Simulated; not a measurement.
# Phonons of TiNi2 in the AlB2 type

Question: is the lattice of TiNi2 in the AlB2 type stable, and if so, what are its coupling constant and resistivity?

Method: DFT PBEsol, scalar-relativistic, plane waves, PAW; PAW set soft_1.

The structure was built from a prototype and need not be the compound's stable phase.

**1. Starting point**

Symmetry: P6/mmm, No. 191, hexagonal system. Conventional cell: a = 3.514 Å, b = 3.514 Å, c = 3.690 Å, α = 90.00°, β = 90.00°, γ = 120.00°. Nearest to Ti lie 12 Ni at 2.74 Å. Nearest to Ni lie 3 Ni at 2.03 Å and 6 Ti at 2.74 Å. Farther neighbours are not listed.

**2. Rough relaxation**

The start is far from rest, so a relaxation with loose thresholds does the first part.

input.yaml

```yaml
crystal:
  lattice:
    - [3.51409, 0.0, 0.0]
    - [-1.75704, 3.04329, 0.0]
    - [0.0, 0.0, 3.68979]
  atoms:
    - { symbol: Ti, position: [0.0, 0.0, 0.0] }
    - { symbol: Ni, position: [0.33333333, 0.66666667, 0.5], spin: 0.19 }
    - { symbol: Ni, position: [0.66666667, 0.33333333, 0.5], spin: 0.19 }
kpoints:
  mp_grid: { grid: [6, 6, 6] }
hamiltonian:
  xc: pbesol
  pseudopotentials: { kind: paw, paw: { folder: soft_1 }, xc_functional: pbe }
scf:
  occupations: { method: gaussian, width: 0.1 }
output:
  forces: true
  stress: true
  eigenvalues: true
  populations: true
magnetization:
  spin_polarized: true
relax:
  adjacent_minimum: "off"
  f_tol: 0.05
  max_steps: 80
  cell: { stress_tol: 0.5 }
```

The run is started by

```console
$ dft run input.yaml --threads 4 --pin off --max-ram 12288MiB --backend cpu --events-out ev --progress --plain --runs-dir out
```

Numbers of over 12 decimals in the logs are rounded to 6 here.

Log:

```text
The last accepted step is kept in <dir> (removed where the run ends without a failure and the disk answers)
Engine: dft, aarch64-unknown-linux-gnu
Pseudopotentials: kind: paw
Pseudopotential: Ti, paw, valence charge 12, recommended cutoff 420 eV (normal), soft_1/Ti.paw
Pseudopotential: Ni, paw, valence charge 18, recommended cutoff 420 eV (normal), soft_1/Ni.paw
Functional definition: PBEsol
  exchange = pbesol_x
  correlation = pbesol_c
Crystal: 3 atoms, lattice volume = 39.460 Å³
Basis set: ecut = 420 eV, 775 PW (Γ), exchange–correlation on 48×48×50 points (8 copies of the dense FFT grid, shifted against one another)
Bands: 30, of which v1, the nominal top of the filled ones, is band 24 counted from 1 (23 counted from 0)
Symmetry: 24 space group operations
Space group: P6/mmm (ITA 191), of the structure as read, at distance tolerance 3.4e-5 Å
Magnetic group: BNS 191.233 (UNI 1463), of the structure as read, at distance tolerance 3.4e-5 Å
k-points: 28 of 216
Non-local potential: Ti, projectors of the file, l = 0: 3, l = 1: 2, l = 2: 3, l = 3: 1
Non-local potential: Ni, projectors of the file, l = 0: 3, l = 1: 2, l = 2: 3, l = 3: 1
PAW form: soft (Blöchl's): semilocal exchange-correlation on the pseudo side does not see the compensation charge
PAW frozen core: Ti, regenerated for the run's functional, and the local potential with it (the file was generated under x = pbe(κ = 0.804, μ = 0.219515), c = pbe(β = 0.066725))
PAW frozen core: Ni, regenerated for the run's functional, and the local potential with it (the file was generated under x = pbe(κ = 0.804, μ = 0.219515), c = pbe(β = 0.066725))
PAW one-centre angular grid: Ti, 590 points (default); XC on 64 Gauss nodes
PAW one-centre angular grid: Ni, 590 points (default); XC on 64 Gauss nodes
Initial density: superposition of atomic densities (chi_scale 0.1, normalization cell)
Starting moments: Σ|m| = 0.38 μB on 2 of 3 sites
Initial wavefunctions: pseudopotential atomic-orbital guess
Functional: x = pbesol(κ = 0.804, μ = 0.123457), c = pbesol(β = 0.046)
SCF iter   1: F=—  HF=-14081.172804 eV  |F-HF|=—  |Δ(HF+E_count)|=         —  Δρ=4.66e-2 (↑4.66e-2 ↓4.60e-2)  dr2=3.12e0  dr2_m=4.05e-3  M=0.276 μB ∫|m|=0.317 μB  β_m=0.30  ethr=3.10e-3  ⟨swp⟩=4.9  Hψ=5670  notcnv=0
Mixer restart at iter 1: flushing history
preconditioner: auto → Kerker (q_TF=auto, 2.819 Å⁻¹)  [metal: Δε(μ)=0.041 eV  Ē_g=5.183 eV  σ=0.100 eV  W_gap=0.22  n_scr=20 (ndim 8)  ℏωp=29.0 eV  f_vac=0.000  D(μ)=3.36/eV (n_scr^D=28)]
spin=Collinear: Kerker preconditioning applied to the charge; magnetization (m = ρ↑ − ρ↓) channel mixes plain (no charge-response kernel on spin).
SCF iter   2: F=—  HF=-14081.053440 eV  |F-HF|=—  |Δ(HF+E_count)|=   1.19e-1  Δρ=3.00e-2 (↑2.95e-2 ↓3.00e-2)  dr2=2.44e0  dr2_m=8.71e-3  M=0.343 μB ∫|m|=0.369 μB  β_m=0.43  ethr=3.10e-3  ⟨swp⟩=2.4  Hψ=2438  notcnv=0  defer=48
SCF iter   3: F=—  HF=-14082.292653 eV  |F-HF|=—  |Δ(HF+E_count)|=    1.24e0  Δρ=1.58e-2 (↑1.58e-2 ↓1.58e-2)  dr2=8.86e-1  dr2_m=4.22e-3  M=0.359 μB ∫|m|=0.381 μB  β_m=0.64  ethr=3.10e-3  ⟨swp⟩=3.2  Hψ=2707  notcnv=0  defer=46
SCF iter   4: F=—  HF=-14083.105295 eV  |F-HF|=—  |Δ(HF+E_count)|=   8.13e-1  Δρ=2.44e-2 (↑2.44e-2 ↓2.30e-2)  dr2=1.07e0  dr2_m=4.67e-4  M=0.349 μB ∫|m|=0.384 μB  β_m=0.65  ethr=1.85e-3  ⟨swp⟩=2.2  Hψ=2438  notcnv=0  defer=39
SCF iter   5: F=—  HF=-14083.027867 eV  |F-HF|=—  |Δ(HF+E_count)|=   7.74e-2  Δρ=1.29e-2 (↑1.29e-2 ↓1.16e-2)  dr2=1.71e-1  dr2_m=1.75e-4  M=0.327 μB ∫|m|=0.363 μB  β_m=0.71  ethr=1.85e-3  ⟨swp⟩=2.8  Hψ=2812  notcnv=0  defer=39
SCF iter   6: F=—  HF=-14083.111102 eV  |F-HF|=—  |Δ(HF+E_count)|=         —  Δρ=8.28e-3 (↑8.28e-3 ↓7.55e-3)  dr2=6.20e-2  dr2_m=6.92e-5  M=0.334 μB ∫|m|=0.366 μB  β_m=0.71  ethr=3.56e-4  ⟨swp⟩=2.2  Hψ=2382  notcnv=0  defer=33
Mixer restart at iter 6: flushing history
SCF iter   7: F=—  HF=-14083.136913 eV  |F-HF|=—  |Δ(HF+E_count)|=   2.58e-2  Δρ=1.02e-2 (↑1.02e-2 ↓7.85e-3)  dr2=9.01e-2  dr2_m=6.47e-4  M=0.356 μB ∫|m|=0.386 μB  β_m=0.52  ethr=1.29e-4  ⟨swp⟩=2.1  Hψ=3249  notcnv=0  defer=33
SCF iter   8: F=—  HF=-14083.118645 eV  |F-HF|=—  |Δ(HF+E_count)|=   1.83e-2  Δρ=1.39e-3 (↑1.20e-3 ↓1.39e-3)  dr2=1.97e-3  dr2_m=1.56e-5  M=0.345 μB ∫|m|=0.375 μB  β_m=0.71  ethr=1.29e-4  ⟨swp⟩=2.0  Hψ=2936  notcnv=0  defer=33
SCF iter   9: F=—  HF=-14083.119126 eV  |F-HF|=—  |Δ(HF+E_count)|=   4.81e-4  Δρ=4.59e-4 (↑4.59e-4 ↓3.52e-4)  dr2=1.72e-4  dr2_m=9.57e-6  M=0.351 μB ∫|m|=0.379 μB  β_m=0.80  ethr=4.11e-6  ⟨swp⟩=1.9  Hψ=2301  notcnv=0  defer=33
SCF iter  10: F=—  HF=-14083.119171 eV  |F-HF|=—  |Δ(HF+E_count)|=   4.57e-5  Δρ=5.61e-4 (↑5.61e-4 ↓4.00e-4)  dr2=2.13e-4  dr2_m=3.78e-6  M=0.352 μB ∫|m|=0.380 μB  β_m=0.80  ethr=3.59e-7  ⟨swp⟩=2.1  Hψ=2490  notcnv=0  defer=33
SCF iter  11: F=—  HF=-14083.119145 eV  |F-HF|=—  |Δ(HF+E_count)|=   2.67e-5  Δρ=2.04e-4 (↑2.04e-4 ↓1.48e-4)  dr2=3.59e-5  dr2_m=1.20e-6  M=0.353 μB ∫|m|=0.380 μB  β_m=0.90  ethr=3.59e-7  ⟨swp⟩=2.5  Hψ=2232  notcnv=0  defer=33
SCF iter  12: F=—  HF=-14083.119131 eV  |F-HF|=—  |Δ(HF+E_count)|=   1.33e-5  Δρ=3.96e-5 (↑3.22e-5 ↓3.96e-5)  dr2=1.50e-6  dr2_m=8.09e-8  M=0.354 μB ∫|m|=0.381 μB  β_m=0.95  ethr=7.48e-8  ⟨swp⟩=1.1  Hψ=1694  notcnv=0  defer=33
SCF iter  13: F=—  HF=-14083.119131 eV  |F-HF|=—  |Δ(HF+E_count)|=   6.28e-8  Δρ=7.26e-6 (↑7.26e-6 ↓6.72e-6)  dr2=1.10e-8  dr2_m=1.47e-8  M=0.354 μB ∫|m|=0.381 μB  β_m=0.98  ethr=3.12e-9  ⟨swp⟩=2.1  Hψ=2156  notcnv=0  defer=33
SCF iter  14: F=—  HF=-14083.119131 eV  |F-HF|=—  |Δ(HF+E_count)|=   1.16e-8  Δρ=2.79e-6 (↑2.79e-6 ↓1.49e-6)  dr2=1.29e-9  dr2_m=1.41e-9  M=0.354 μB ∫|m|=0.381 μB  β_m=0.98  ethr=2.30e-11  ⟨swp⟩=2.0  Hψ=2952  notcnv=0  defer=33
SCF iter  15: F=-14083.119131 eV  HF=-14083.119131 eV  |F-HF|=4.06e-9  |Δ(HF+E_count)|=  7.64e-10  Δρ=2.40e-6 (↑2.40e-6 ↓1.47e-6)  dr2=4.80e-9  dr2_m=9.07e-11  M=0.354 μB ∫|m|=0.381 μB  ethr=2.68e-12  ⟨swp⟩=5.0  Hψ=5588  notcnv=0
SCF 1 converged in 15 iterations: F = -14083.119131 eV  dr2 = 4.80e-9
  greatest PAW one-centre occupation: 1.001 electrons in one spin orbital (limit 2), on the Ni atom at site 2 (counted from 0), in its partial waves of l = 1
relax step   1: F+E_penalty+E_count = -14083.11913130 eV  Δ(F+E_penalty+E_count) = +0.000e0 eV  max|allowed force component| = 4.934e-17 eV/Å  Δτ_max = 0.0000 Å  P = +11.861 GPa  Ω = 39.460 Å³  (15 SCF iters, dr2 threshold 1.00e-7 eV, accepted)
Crystal: 3 atoms, lattice volume = 40.204 Å³
Basis set: ecut = 420 eV, 767 PW (Γ), exchange–correlation on 48×48×50 points (8 copies of the dense FFT grid, shifted against one another)
[...]
relax step  11: F+E_penalty+E_count = -14084.60060140 eV  Δ(F+E_penalty+E_count) = -1.092e-3 eV  max|allowed force component| = 2.159e-17 eV/Å  Δτ_max = 0.0000 Å  P = -0.004 GPa  Ω = 35.671 Å³  energy of the carried Pulay correction = +1.340e-3 eV  (8 SCF iters, dr2 threshold 3.00e-7 eV, accepted)
relax step  12: F+E_penalty+E_count = -14084.66725412 eV  Δ(F+E_penalty+E_count) = -6.665e-2 eV  max|allowed force component| = 1.841e-17 eV/Å  Δτ_max = 0.0000 Å  P = +3.204 GPa  Ω = 35.671 Å³  stress off target by 4.81e0 GPa  SCF on the basis re-selected at this cell (its energy is not comparable with the rows above)  (12 SCF iters)
relax step  13: F+E_penalty+E_count = -14084.67806811 eV  Δ(F+E_penalty+E_count) = -1.081e-2 eV  max|allowed force component| = 2.250e-17 eV/Å  Δτ_max = 0.0000 Å  P = +0.764 GPa  Ω = 36.033 Å³  energy of the carried Pulay correction = -1.598e-4 eV  (10 SCF iters, dr2 threshold 3.00e-7 eV, accepted)
relax step  14: F+E_penalty+E_count = -14084.67855031 eV  Δ(F+E_penalty+E_count) = -4.822e-4 eV  max|allowed force component| = 2.776e-17 eV/Å  Δτ_max = 0.0000 Å  P = +0.036 GPa  Ω = 36.154 Å³  energy of the carried Pulay correction = -2.119e-4 eV  (8 SCF iters, dr2 threshold 3.00e-7 eV, accepted)
Basis set: ecut = 420 eV, 693 PW (Γ), exchange–correlation on 60×60×36 points (8 copies of the dense FFT grid, shifted against one another)
iter 1 solved again at ethr=9.19e-9 eV; its pass at ethr=3.10e-3 eV (dr2=4.41e-6 eV) is discarded
SCF iter   1: F=—  HF=-14084.678718 eV  |F-HF|=—  |Δ(HF+E_count)|=         —  Δρ=2.28e-4 (↑2.28e-4 ↓2.28e-4)  dr2=1.61e-6  dr2_m=3.63e-12  M=0.000 μB ∫|m|=0.000 μB  β_m=0.65  ethr=9.19e-9  ⟨swp⟩=4.1  Hψ=10982  notcnv=0
preconditioner: auto → none  [insulator: Δε(μ)=0.105 eV  Ē_g=10.983 eV  σ=0.100 eV  W_gap=0.53  n_scr=8 (ndim 8)  ℏωp=33.8 eV  f_vac=0.000  D(μ)=1.86/eV (n_scr^D=8)  ε∞_Penn≈10.5]
SCF iter   2: F=—  HF=-14084.678728 eV  |F-HF|=—  |Δ(HF+E_count)|=   9.92e-6  Δρ=8.00e-5 (↑8.00e-5 ↓8.00e-5)  dr2=2.58e-7  dr2_m=1.01e-12  M=-0.000 μB ∫|m|=0.000 μB  β_m=0.63  ethr=3.36e-9  ⟨swp⟩=1.0  Hψ=1682  notcnv=0
SCF iter   3: F=—  HF=-14084.678729 eV  |F-HF|=—  |Δ(HF+E_count)|=   1.15e-6  Δρ=1.80e-5 (↑1.80e-5 ↓1.80e-5)  dr2=5.37e-7  dr2_m=2.79e-14  M=-0.000 μB ∫|m|=0.000 μB  β_m=0.63  ethr=5.37e-10  ⟨swp⟩=2.0  Hψ=2564  notcnv=0
SCF iter   4: F=—  HF=-14084.678729 eV  |F-HF|=—  |Δ(HF+E_count)|=   6.84e-8  Δρ=3.77e-6 (↑3.74e-6 ↓3.77e-6)  dr2=1.01e-8  dr2_m=7.52e-14  M=0.000 μB ∫|m|=0.000 μB  β_m=0.47  ethr=5.37e-10  ⟨swp⟩=2.0  Hψ=2441  notcnv=0
SCF iter   5: F=—  HF=-14084.678729 eV  |F-HF|=—  |Δ(HF+E_count)|=   3.19e-9  Δρ=6.92e-7 (↑6.90e-7 ↓6.92e-7)  dr2=1.51e-10  dr2_m=3.35e-14  M=-0.000 μB ∫|m|=0.000 μB  β_m=0.64  ethr=2.11e-11  ⟨swp⟩=2.2  Hψ=2927  notcnv=0
SCF iter   6: F=—  HF=-14084.678729 eV  |F-HF|=—  |Δ(HF+E_count)|=  6.26e-10  Δρ=1.82e-6 (↑1.81e-6 ↓1.82e-6)  dr2=4.59e-9  dr2_m=2.09e-15  M=-0.000 μB ∫|m|=0.000 μB  β_m=0.55  ethr=1.00e-12  ⟨swp⟩=1.7  Hψ=2339  notcnv=0
SCF iter   7: F=-14084.678729 eV  HF=-14084.678729 eV  |F-HF|=1.78e-9  |Δ(HF+E_count)|=  1.73e-10  Δρ=1.17e-6 (↑1.17e-6 ↓1.17e-6)  dr2=1.94e-9  dr2_m=1.43e-15  M=-0.000 μB ∫|m|=0.000 μB  ethr=1.00e-12  ⟨swp⟩=2.1  Hψ=4670  notcnv=0
the starting moments were not kept: the SCF closed with an absolute magnetisation of 7.9e-8 μB, where they sum to 0.38 μB in size (2 sites). That is at most 0.1 of that sum. Measured as dr2_m measures the in/out step, that magnetisation stands 3.7e-15 eV from none, at or under the dr2_threshold of 3.0e-9 eV: it is no larger than a step whose dr2_m would equal this threshold.
SCF 15 converged in 7 iterations: F = -14084.678729 eV  dr2 = 1.94e-9
relax step  15: F+E_penalty+E_count = -14084.67872866 eV  Δ(F+E_penalty+E_count) = -1.783e-4 eV  max|allowed force component| = 2.776e-17 eV/Å  Δτ_max = 0.0000 Å  P = +0.036 GPa  Ω = 36.154 Å³  stress off target by 7.93e-2 GPa  SCF on the basis re-selected at this cell (its energy is not comparable with the rows above)  (7 SCF iters)
basis re-selected at this cell: Δ(F+E_penalty+E_count) = -1.783e-4 eV, ΔP = -0.001 GPa vs the last step (what re-selecting the basis moved, of the pressure what is left beyond the Pulay correction that the steps carried, after the strain that the cell walked since its last selection, with what the two solves' SCF thresholds leave and, on support functions, any second-order correction that the steps lacked; it is no measure of the basis error at this ecutwfc). The dense FFT grid was sized anew with the basis: this SCF ran on 30×30×18 points, the steps before it on 27×27×18, so part of this shift can come from that change (see relax.cell in the input reference). [rest of the remark cut]
SCF converged after 7 iterations
Magnetization: -0.0000 μB (24.0000 up, 24.0000 down)
Absolute magnetization: 0.0000 μB (∫|ρ↑−ρ↓|, with the PAW one-centre terms)
Spin contamination: 0.0000 ħ² per cell (⟨S²⟩ above its minimum at these occupations)
Per-site moments (μB) at R_I (Å): [(1.4693043642297828e-8, 1.035240), (-2.234011514420789e-8, 0.971338), (-2.234011514420789e-8, 0.971338)]
Free energy (F): -14084.678729 eV
Harris-Foulkes:  -14084.678729 eV  (|F-HF|=1.78e-9)
Internal energy: -14084.669414 eV  (E = F + TS)
E sigma→0 (E₀):  -14084.674071 eV
Entropy (-TS):   -0.009315 eV (-3.105 meV/atom)
Fermi energy:    17.099766 eV
--- Per-component energies (eV) ---
  E_band       = -713.352565
  E_kinetic    = 965.837208
  E_local      = -6769.456811  (includes V_loc(G=0)·N_el)
  E_nonlocal   = -168.768217
  E_hartree    = 3532.928748
  E_xc         = -341.478930
  E_vxc        = -438.263411  (∫ρ·V_xc dr)
  E_paw        = -4261.642000  (= ΣΔE_a)
  E_vpaw       = -1368.564314  (= ΣTr[D̂ρ^β])
  E_aug_tail   = 0.001618  (compensation charges beyond the density's cutoff)
  E_ewald      = -7042.624993
  E_core_change = 0.533963  (= ΣΔE_core)
  E_smearing   = -0.009315  (= −TS)
  E_closure    = -0.000000  (closes the sum)
  Σ components = -14084.678729   (vs F -14084.678729, Δ=0.00e0)
--- Forces (eV/Å), atoms counted from 1 ---
  atom   1  Ti     0.00000000     0.00000000     0.00000000
  atom   2  Ni    -0.00000000     0.00000000    -0.00000000
  atom   3  Ni     0.00000000    -0.00000000     0.00000000
  max |Σ_I F_I| component: 4.63e-18 eV/Å
--- Stress (GPa, compression-positive) ---
        0.013826      -0.000000       0.000000
       -0.000000       0.013826       0.000000
        0.000000       0.000000       0.079321
  P = ⅓ Tr σ = 0.0357 GPa (0.357 kbar)
--- Band table (eV; the first three rows and the last of 56) ---
  k-point 0 ↑: bands = [... 20 lower, 15.8379, 16.4161, 16.4161, 16.4421, 16.6492, 16.6492, 20.4282, 20.4282, ... 2 higher]
  k-point 1 ↑: bands = [... 20 lower, 15.4009, 16.1892, 16.1892, 17.3026, 17.6433, 17.6433, 19.6420, 19.6420, ... 2 higher]
  k-point 2 ↑: bands = [... 20 lower, 15.7676, 15.7676, 16.4639, 18.7906, 18.7906, 19.0343, 19.0343, 19.0654, ... 2 higher]
  k-point 27 ↓: bands = [... 20 lower, 15.9582, 16.9091, 17.5787, 17.5787, 17.6085, 17.6085, 19.6214, 20.7749, ... 2 higher]
--- Relaxed structure (13 steps of the walk, 12 accepted, 2 SCFs on fresh bases) ---
  F+E_penalty+E_count = -14084.67872866 eV   max|allowed force component| = 2.776e-17 eV/Å   (the final SCF, on the basis selected at the relaxed cell)
  cell:  # Å, volume = 36.1545 Å³
    - [4.078563, -3.3504547574217233e-6, 0]
    - [-2.039279, 3.532141, 0]
    - [0, 0, 2.509673]
  atoms:
    - { symbol: Ti, position: [0, 0, 0] }
    - { symbol: Ni, position: [0.333333, 0.666667, 0.5] }
    - { symbol: Ni, position: [0.666667, 0.333333, 0.5] }
--- Löwdin populations: 3 sites ---
  site symbol       q [e]    m [muB]
     0     Ti     11.8212     0.0000
     1     Ni     17.8191    -0.0000
     2     Ni     17.8191    -0.0000
  spilling = 0.011262 (of n_electrons = 48.000000)
```

Run time: 30 s. Hardware: 4 threads of Arm Neoverse V1, shared host; peak memory 0.42 GiB.

The steps of the relaxation:

```
step  energy less that of the first step (eV)  largest force component (eV/Å)  pressure (GPa)  volume (Å³)
   1                                   0.0000                          0.0000           11.86        39.46
   2                                  -0.5118                          0.0000            2.63        40.20
   3                                  -0.8107                          0.0000            1.04        39.60
   4                                  -1.0209                          0.0000            0.85        38.75
   5                                  -1.2048                          0.0000            0.89        37.85
   6                                  -1.3355                          0.0000            1.27        36.90
   7                                  -1.4556                          0.0000            0.98        35.97
   8                                  -1.4352                          0.0000            3.03        34.88
   9                                  -1.4695                          0.0000           -4.11        36.48
  10                                  -1.4804                          0.0000            0.44        35.53
  11                                  -1.4815                          0.0000            0.00        35.67
 12*                                  -1.5481                          0.0000            3.20        35.67
  13                                  -1.5589                          0.0000            0.76        36.03
  14                                  -1.5594                          0.0000            0.04        36.15
 15*                                  -1.5596                          0.0000            0.04        36.15
```

Relaxation steps marked * repeat the geometry before them on a plane-wave basis chosen anew for their cell, so energy and pressure can jump there. Relaxation step 8 was tried and not accepted.

Forces are held to the 24 operations that the run works with; a distortion that breaks them can't arise in this run.

```
     cell as run  before  after   change
           a (Å)   3.514  4.079  +16.1 %
           b (Å)   3.514  4.079  +16.1 %
           c (Å)   3.690  2.510  -32.0 %
volume (Å³/atom)   13.15  12.05   -8.4 %
```

The relaxed structure:

```xyz
3
Lattice="4.0786 0.0000 0.0000 -2.0393 3.5321 0.0000 0.0000 0.0000 2.5097" Properties=species:S:1:pos:R:3 pbc="T T T"
Ti    0.0000    0.0000    0.0000
Ni    0.0000    2.3548    1.2548
Ni    2.0393    1.1774    1.2548
```

This step gave:

| Property | Result |
| --- | --- |
| pressure | 0.03566 GPa |
| volume per atom | 12.05 Å³/atom |
| metallic on mesh | yes |
| gap on the k-mesh | 0 eV |

The largest force is now zero by symmetry and the largest stress component 0.079 GPa.

**3. Relaxation**

The structure is brought to rest under this functional.

input.yaml, the sections that differ from step 2:

```yaml
crystal:
  lattice:
    - [4.0785629949, -3.3505e-06, 0.0]
    - [-2.0392785959, 3.5321408397, 0.0]
    - [0.0, 0.0, 2.5096725556]
  atoms:
    - { symbol: Ti, position: [0.0, 0.0, 0.0] }
    - { symbol: Ni, position: [0.3333333333, 0.6666666667, 0.5] }
    - { symbol: Ni, position: [0.6666666667, 0.3333333333, 0.5] }
kpoints:
  mp_grid: { grid: [9, 9, 12] }
output:
  forces: true
  stress: true
  eigenvalues: true
relax:
  adjacent_minimum: "off"
  f_tol: 0.005
  max_steps: 80
  cell: { stress_tol: 0.05 }
# hamiltonian, scf: as in step 2
# magnetization: removed
```

Log:

```text
[the first part of the log is left out]
  E_paw        = -4262.237246  (= ΣΔE_a)
  E_vpaw       = -1369.658050  (= ΣTr[D̂ρ^β])
  E_aug_tail   = 0.001628  (compensation charges beyond the density's cutoff)
  E_ewald      = -7027.291429
  E_core_change = 0.533963  (= ΣΔE_core)
  E_smearing   = -0.021456  (= −TS)
  E_closure    = -0.000000  (closes the sum)
  Σ components = -14084.617153   (vs F -14084.617153, Δ=0.00e0)
[...]
--- Stress (GPa, compression-positive) ---
        0.000234      -0.000000       0.000000
        0.000000       0.000234       0.000000
        0.000000       0.000000      -0.000058
  P = ⅓ Tr σ = 0.0001 GPa (0.001 kbar)
--- Band table (eV; the first three rows and the last of 84) ---
[...]
--- Relaxed structure (5 steps of the walk, 5 accepted, 1 SCFs on fresh bases) ---
[...]
cell:  # Å, volume = 36.3533 Å³
    - [4.058484, -3.3339661126407907e-6, 0.0]
    - [-2.029239, 3.514752, 0.0]
    - [0.0, 0.0, 2.548502]
  atoms:
    - { symbol: Ti, position: [0, 0, 0.0] }
    - { symbol: Ni, position: [0.333333, 0.666667, 0.5] }
    - { symbol: Ni, position: [0.666667, 0.333333, 0.5] }
```

It took 8.5 s on 4 threads; peak memory 0.49 GiB; 31 s of CPU time.

Step by step:

| step | energy less that of the first step (eV) | largest force component (eV/Å) | pressure (GPa) | volume (Å³) |
| --- | --- | --- | --- | --- |
| 1 | 0.0000 | 0.0000 | 0.47 | 36.15 |
| 2 | -0.0025 | 0.0000 | 0.21 | 36.24 |
| 3 | -0.0049 | 0.0000 | 0.22 | 36.31 |
| 4 | -0.0049 | 0.0000 | -0.07 | 36.37 |
| 5 | -0.0049 | 0.0000 | 0.00 | 36.35 |
| 6 | -0.0050 | 0.0000 | 0.00 | 36.35 |

The log counts 1 steps on a newly chosen plane-wave basis, not all of them marked here; energy and pressure can jump at such steps.

| conventional cell, symmetrised | before | after | change |
| --- | --- | --- | --- |
| a (Å) | 4.079 | 4.058 | -0.5 % |
| b (Å) | 4.079 | 4.058 | -0.5 % |
| c (Å) | 2.510 | 2.549 | +1.5 % |
| volume (Å³/atom) | 12.05 | 12.12 | +0.5 % |

The relaxed structure:

```
Ti Ni
1.0
     4.05848    0.00000    0.00000
    -2.02924    3.51475    0.00000
     0.00000    0.00000    2.54850
Ti Ni
1 2
Direct
  0.00000 0.00000 0.00000
  0.33333 0.66667 0.50000
  0.66667 0.33333 0.50000
```

Numbers from this step:

```
pressure        : 1.37e-4 GPa
volume per atom : 12.12 Å³/atom
```

The largest force is now zero by symmetry and the largest stress component 2.3e-4 GPa.

(Continued in part 2 of 3.)

[Logs are printed without paths, hosts, clocks, repeated set-up lines and the standing remarks that a program may print on its own settings, such as how far it seeks lower states.]

[Hosts, paths, dates, database ids (printed as entryN), source tags and the programs' standing remarks are cut or masked in the printed files.]
